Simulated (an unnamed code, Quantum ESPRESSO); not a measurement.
# Work function of Rh(100), 5 layers, one monolayer of Li on top sites, part 4 of 6

How much energy does it take to lift an electron out of Rh(100), 5 layers, one monolayer of Li on top sites, and how far do the settings matter?

Quantum ESPRESSO 7.5; plane-wave DFT, PBE, GBRV ultrasoft pseudopotentials; geometry and cross-check by the unnamed code with PAW datasets.

So far. Step 6 (Density by pp.x): The density integrates to 78.000 electrons, as the 78 of the input ask. Step 7 (Projected density of states): The atomic orbitals miss 0.1 % of the occupied states; for empty states the projections can miss much more.

**8. SCF with pw.x: open boundaries by the effective screening medium**

Open boundaries by another road: assume_isolated = 'esm' with bc1, the slab centred on z = 0.

The input, esm.in:

```
&control
  prefix = 'esm'
  outdir = './out'
  pseudo_dir = './pseudo'
  calculation = 'scf'
  tprnfor = .true.
/
&system
  ibrav = 0
  nat = 6
  ntyp = 2
  ecutwfc = 40
  ecutrho = 200
  occupations = 'smearing'
  smearing = 'mv'
  degauss = 0.02
  assume_isolated = 'esm'
  esm_bc = 'bc1'
/
&electrons
  conv_thr = 1e-07
  mixing_beta = 0.4
  electron_maxstep = 120
  mixing_mode = 'local-TF'
/
ATOMIC_SPECIES
  Rh  102.9055  rh_pbe_v1.4.uspp.F.UPF
  Li  6.9400  li_pbe_v1.4.uspp.F.UPF
CELL_PARAMETERS angstrom
  2.68700576850000 0.00000000000000 0.00000000000000
  0.00000000000000 2.68700576850000 0.00000000000000
  0.00000000000000 0.00000000000000 26.60000000000000
ATOMIC_POSITIONS crystal
  Rh  0.000000000000 0.000000000000 -0.188262971537
  Rh  0.500000000000 0.500000000000 -0.116834400137
  Rh  0.000000000000 0.000000000000 -0.045405828737
  Rh  0.500000000000 0.500000000000 0.028576747911
  Rh  -0.000000000000 0.000000000000 0.098004135416
  Li  -0.000000000000 0.000000000000 0.188262971537
K_POINTS automatic
  10 10 1 0 0 0
```

Launch:

```
> OMP_NUM_THREADS=1 mpirun -n 4 pw.x -nk 4 -in esm.in > esm.out
```

Output:

```text
[banner, memory and clock lines left out]
Program PWSCF v.7.5 starts

          URL

     Message from routine setup:
     using ibrav=0 with symmetry is DISCOURAGED, use correct ibrav instead

     G-vector sticks info

     bravais-lattice index     =            0
     lattice parameter (alat)  =       5.0777  a.u.
     unit-cell volume          =    1296.0311 (a.u.)^3
     number of atoms/cell      =            6
     number of atomic types    =            2
     number of electrons       =        78.00
     number of Kohn-Sham states=           47
     kinetic-energy cutoff     =      40.0000  Ry
     charge density cutoff     =     200.0000  Ry
     scf convergence threshold =      1.0E-07
     mixing beta               =       0.4000
     number of iterations used =            8  local-TF  mixing
     Exchange-correlation=  SLA  PW   PBX  PBC
                           (   1   4   3   4   0   0   0)

     Effective Screening Medium Method
     Boundary Conditions: Vacuum-Slab-Vacuum
     total charge in unit cell        =   0.0000
     grid points for fit at edges     =        4

     celldm(1)=   5.077705  celldm(2)=   0.000000  celldm(3)=   0.000000
     celldm(4)=   0.000000  celldm(5)=   0.000000  celldm(6)=   0.000000

     crystal axes: (cart. coord. in units of alat)
               a(1) = (   1.000000   0.000000   0.000000 )
               a(2) = (   0.000000   1.000000   0.000000 )
               a(3) = (   0.000000   0.000000   9.899495 )

     reciprocal axes: (cart. coord. in units 2 pi/alat)
               b(1) = (  1.000000  0.000000  0.000000 )
               b(2) = (  0.000000  1.000000  0.000000 )
               b(3) = (  0.000000  0.000000  0.101015 )

     PseudoPot. # 1 for Rh read from file:
     ./pseudo/rh_pbe_v1.4.uspp.F.UPF
     Pseudo is Ultrasoft + core correction, Zval = 15.0
     Generated by new atomic code, or converted to UPF format
     Using radial grid of  969 points,  7 beta functions with:
                l(1) =   0
                l(2) =   0
                l(3) =   1
                l(4) =   1
                l(5) =   2
                l(6) =   2
                l(7) =   2
     Q(r) pseudized with  8 coefficients,  rinner =    1.200   1.200   1.200
                                                       1.200   1.200

     PseudoPot. # 2 for Li read from file:
     ./pseudo/li_pbe_v1.4.uspp.F.UPF
     Pseudo is Ultrasoft, Zval =  3.0
     Generated by new atomic code, or converted to UPF format
     Using radial grid of  751 points,  5 beta functions with:
                l(1) =   0
                l(2) =   0
                l(3) =   0
                l(4) =   1
                l(5) =   1
     Q(r) pseudized with 10 coefficients,  rinner =    1.150   1.150   1.150

     atomic species   valence    mass     pseudopotential
     Rh               15.00   102.90550     Rh( 1.00)
[...]
c_bands:  3 eigenvalues not converged
     ethr =  1.00E-02,  avg # of iterations = 48.5

     negative rho (up, down):  1.187E+00 0.000E+00

     total energy              =   -1370.29464001 Ry
     estimated scf accuracy    <   21454.84147580 Ry

     iteration #  3     ecut=    40.00 Ry     beta= 0.40
     Davidson diagonalization with overlap
     ethr =  1.00E-02,  avg # of iterations =  2.6

     negative rho (up, down):  6.769E+00 0.000E+00

     total energy              =     440.41279630 Ry
     estimated scf accuracy    <   19427.17928133 Ry

     iteration #  4     ecut=    40.00 Ry     beta= 0.40
     Davidson diagonalization with overlap
     ethr =  1.00E-02,  avg # of iterations = 48.0

     negative rho (up, down):  4.305E+00 0.000E+00

     total energy              =   -3633.84622064 Ry
     estimated scf accuracy    <   26454.39815025 Ry

     iteration #  5     ecut=    40.00 Ry     beta= 0.40
     Davidson diagonalization with overlap
     ethr =  1.00E-02,  avg # of iterations =  6.9

     negative rho (up, down):  3.572E+00 0.000E+00

     total energy              =   -2884.47026552 Ry
     estimated scf accuracy    <   26257.27663214 Ry

     iteration #  6     ecut=    40.00 Ry     beta= 0.40
     Davidson diagonalization with overlap
     ethr =  1.00E-02,  avg # of iterations =  1.7

     negative rho (up, down):  5.383E+01 0.000E+00

     total energy              =  -17202.25657480 Ry
     estimated scf accuracy    <   25700.83230875 Ry

     iteration #  7     ecut=    40.00 Ry     beta= 0.40
     Davidson diagonalization with overlap
     c_bands:  2 eigenvalues not converged
     c_bands:  3 eigenvalues not converged
     c_bands:  1 eigenvalues not converged
     c_bands:  1 eigenvalues not converged
     c_bands:  4 eigenvalues not converged
     ethr =  1.00E-02,  avg # of iterations = 19.7

     negative rho (up, down):  5.950E+01 0.000E+00

     total energy              =  -15640.98583460 Ry
     estimated scf accuracy    <   36870.35834597 Ry

     iteration #  8     ecut=    40.00 Ry     beta= 0.40
     Davidson diagonalization with overlap
     ethr =  1.00E-02,  avg # of iterations =  6.7

     negative rho (up, down):  4.981E+01 0.000E+00

     total energy              =  -25208.61632010 Ry
     estimated scf accuracy    <   35895.75981974 Ry

     iteration #  9     ecut=    40.00 Ry     beta= 0.40
     Davidson diagonalization with overlap
     c_bands:  1 eigenvalues not converged
     c_bands:  3 eigenvalues not converged
     c_bands:  5 eigenvalues not converged
     c_bands:  2 eigenvalues not converged
     c_bands:  1 eigenvalues not converged
     ethr =  1.00E-02,  avg # of iterations = 22.8

     negative rho (up, down):  5.011E+01 0.000E+00

     total energy              =  -25557.95656469 Ry
     estimated scf accuracy    <   41487.14718002 Ry

     iteration # 10     ecut=    40.00 Ry     beta= 0.40
     Davidson diagonalization with overlap
     c_bands:  1 eigenvalues not converged
     c_bands:  1 eigenvalues not converged
     ethr =  1.00E-02,  avg # of iterations = 13.0

     negative rho (up, down):  8.127E+01 0.000E+00

     total energy              =   30285.35494088 Ry
     estimated scf accuracy    <   41669.84007712 Ry

     iteration # 11     ecut=    40.00 Ry     beta= 0.40
     Davidson diagonalization with overlap
[MPI's abort notice left out]

"abort". This may have caused other processes in the application to be
terminated by signals sent by prterun (as reported here).
```

Residual by cycle:

cycle, log10 residual and a bar from the least value:
```
        1        3.6 
        2        4.3 #####################
        3        4.3 ####################
        4        4.4 ########################
        5        4.4 ########################
        6        4.4 ########################
        7        4.6 ############################
        8        4.6 ############################
        9        4.6 ##############################
       10        4.6 ##############################
```

The run ended with an error.

After 10 cycles the residual stands at 41670.

The message is a late symptom: the SCF loop had diverged, with an estimated accuracy of 4.17e+04 Ry in its last cycle.

**9. SCF with pw.x: revPBE, GBRV ultrasoft**

Next, another level on the same atoms.

Level of this step: plane-wave DFT, revPBE, GBRV ultrasoft pseudopotentials made under PBE (Quantum ESPRESSO 7.5). input_dft overrides the functional of the files.

gbrv-revpbe.in is the input of step 8 with these lines changed:

```diff
@@ -1,3 +1,3 @@
 &control
-  prefix = 'esm'
+  prefix = 'gbrv-revpbe'
   outdir = './out'
@@ -13,2 +13,3 @@
   ecutrho = 200
+  input_dft = 'revpbe'
   occupations = 'smearing'
```

Launch:

```
> OMP_NUM_THREADS=1 mpirun -n 4 pw.x -nk 4 -in gbrv-revpbe.in > gbrv-revpbe.out
```

Output:

```text
[banner, memory and clock lines left out]
Program PWSCF v.7.5 starts

          URL

     IMPORTANT: XC functional enforced from input :
     Exchange-correlation= REVPBE
                           (   1   4   4   4   0   0   0)
     Any further DFT definition will be discarded
     Please, verify this is what you really want

     Message from routine setup:
     using ibrav=0 with symmetry is DISCOURAGED, use correct ibrav instead

     G-vector sticks info

     bravais-lattice index     =            0
     lattice parameter (alat)  =       5.0777  a.u.
     unit-cell volume          =    1296.0311 (a.u.)^3
     number of atoms/cell      =            6
     number of atomic types    =            2
     number of electrons       =        78.00
     number of Kohn-Sham states=           47
     kinetic-energy cutoff     =      40.0000  Ry
     charge density cutoff     =     200.0000  Ry
     scf convergence threshold =      1.0E-07
     mixing beta               =       0.4000
     number of iterations used =            8  local-TF  mixing
     Exchange-correlation= REVPBE
                           (   1   4   4   4   0   0   0)

     Effective Screening Medium Method
     Boundary Conditions: Vacuum-Slab-Vacuum
     total charge in unit cell        =   0.0000
     grid points for fit at edges     =        4

     celldm(1)=   5.077705  celldm(2)=   0.000000  celldm(3)=   0.000000
     celldm(4)=   0.000000  celldm(5)=   0.000000  celldm(6)=   0.000000

     crystal axes: (cart. coord. in units of alat)
               a(1) = (   1.000000   0.000000   0.000000 )
               a(2) = (   0.000000   1.000000   0.000000 )
               a(3) = (   0.000000   0.000000   9.899495 )

     reciprocal axes: (cart. coord. in units 2 pi/alat)
               b(1) = (  1.000000  0.000000  0.000000 )
               b(2) = (  0.000000  1.000000  0.000000 )
               b(3) = (  0.000000  0.000000  0.101015 )

     PseudoPot. # 1 for Rh read from file:
     ./pseudo/rh_pbe_v1.4.uspp.F.UPF
     Pseudo is Ultrasoft + core correction, Zval = 15.0
     Generated by new atomic code, or converted to UPF format
     Using radial grid of  969 points,  7 beta functions with:
                l(1) =   0
                l(2) =   0
                l(3) =   1
                l(4) =   1
                l(5) =   2
                l(6) =   2
                l(7) =   2
     Q(r) pseudized with  8 coefficients,  rinner =    1.200   1.200   1.200
                                                       1.200   1.200

     PseudoPot. # 2 for Li read from file:
     ./pseudo/li_pbe_v1.4.uspp.F.UPF
     Pseudo is Ultrasoft, Zval =  3.0
     Generated by new atomic code, or converted to UPF format
     Using radial grid of  751 points,  5 beta functions with:
                l(1) =   0
                l(2) =   0
                l(3) =   0
                l(4) =   1
[...]
negative rho (up, down):  1.212E+00 0.000E+00

     total energy              =   -1398.60975604 Ry
     estimated scf accuracy    <   21274.38135039 Ry

     iteration #  3     ecut=    40.00 Ry     beta= 0.40
     Davidson diagonalization with overlap
     ethr =  1.00E-02,  avg # of iterations =  2.3

     negative rho (up, down):  6.770E+00 0.000E+00

     total energy              =     377.87723554 Ry
     estimated scf accuracy    <   19408.83418089 Ry

     iteration #  4     ecut=    40.00 Ry     beta= 0.40
     Davidson diagonalization with overlap
     c_bands:  3 eigenvalues not converged
     ethr =  1.00E-02,  avg # of iterations = 45.8

     negative rho (up, down):  4.321E+00 0.000E+00

     total energy              =   -3514.49847656 Ry
     estimated scf accuracy    <   26409.73575145 Ry

     iteration #  5     ecut=    40.00 Ry     beta= 0.40
     Davidson diagonalization with overlap
     ethr =  1.00E-02,  avg # of iterations =  6.5

     negative rho (up, down):  3.617E+00 0.000E+00

     total energy              =   -2875.88627524 Ry
     estimated scf accuracy    <   26203.71797265 Ry

     iteration #  6     ecut=    40.00 Ry     beta= 0.40
     Davidson diagonalization with overlap
     ethr =  1.00E-02,  avg # of iterations =  1.5

     negative rho (up, down):  5.723E+01 0.000E+00

     total energy              =  -16352.53834046 Ry
     estimated scf accuracy    <   25696.32127302 Ry

     iteration #  7     ecut=    40.00 Ry     beta= 0.40
     Davidson diagonalization with overlap
     c_bands:  3 eigenvalues not converged
     c_bands:  5 eigenvalues not converged
     c_bands:  1 eigenvalues not converged
     c_bands:  3 eigenvalues not converged
     c_bands:  2 eigenvalues not converged
     ethr =  1.00E-02,  avg # of iterations = 19.2

     negative rho (up, down):  6.416E+01 0.000E+00

     total energy              =  -14585.68007555 Ry
     estimated scf accuracy    <   36964.15252315 Ry

     iteration #  8     ecut=    40.00 Ry     beta= 0.40
     Davidson diagonalization with overlap
     c_bands:  1 eigenvalues not converged
     ethr =  1.00E-02,  avg # of iterations =  4.1

     negative rho (up, down):  5.189E+01 0.000E+00

     total energy              =  -24208.02111424 Ry
     estimated scf accuracy    <   35908.36353251 Ry

     iteration #  9     ecut=    40.00 Ry     beta= 0.40
     Davidson diagonalization with overlap
     c_bands:  3 eigenvalues not converged
     c_bands:  4 eigenvalues not converged
     c_bands:  4 eigenvalues not converged
     c_bands:  3 eigenvalues not converged
     ethr =  1.00E-02,  avg # of iterations = 22.8

     negative rho (up, down):  5.114E+01 0.000E+00

     total energy              =  -23395.74125620 Ry
     estimated scf accuracy    <   41572.59338078 Ry

     iteration # 10     ecut=    40.00 Ry     beta= 0.40
     Davidson diagonalization with overlap
     c_bands:  1 eigenvalues not converged
     c_bands:  5 eigenvalues not converged
     c_bands:  2 eigenvalues not converged
     ethr =  1.00E-02,  avg # of iterations = 14.0

     negative rho (up, down):  1.737E+02 0.000E+00

     total energy              =   43242.51199154 Ry
     estimated scf accuracy    <   41163.71999058 Ry

     iteration # 11     ecut=    40.00 Ry     beta= 0.40
     Davidson diagonalization with overlap
[MPI's abort notice left out]

"abort". This may have caused other processes in the application to be
terminated by signals sent by prterun (as reported here).
```

Residual by cycle:

cycle, log10 residual and a bar from the least value:
```
        1        3.6 
        2        4.3 #####################
        3        4.3 ####################
        4        4.4 ########################
        5        4.4 ########################
        6        4.4 ########################
        7        4.6 ############################
        8        4.6 ############################
        9        4.6 ##############################
       10        4.6 ##############################
```

The run ended with an error.

After 10 cycles the residual stands at 41164.

The message is a late symptom: the SCF loop had diverged, with an estimated accuracy of 4.12e+04 Ry in its last cycle.

[end of part 4 of 6]

[Logs are printed without paths, hosts, clocks, repeated set-up lines and the standing remarks that a program may print on its own settings, such as how far it seeks lower states.]

[Hosts, paths, dates, database ids (printed as entryN), source tags and the programs' standing remarks are cut or masked in the printed files.]

[Maps of the electrostatic potential energy from the unnamed code leave out the sawtooth potential of an applied field or a dipole correction, so their vacuum need not be flat; planar profiles and work functions include it.]
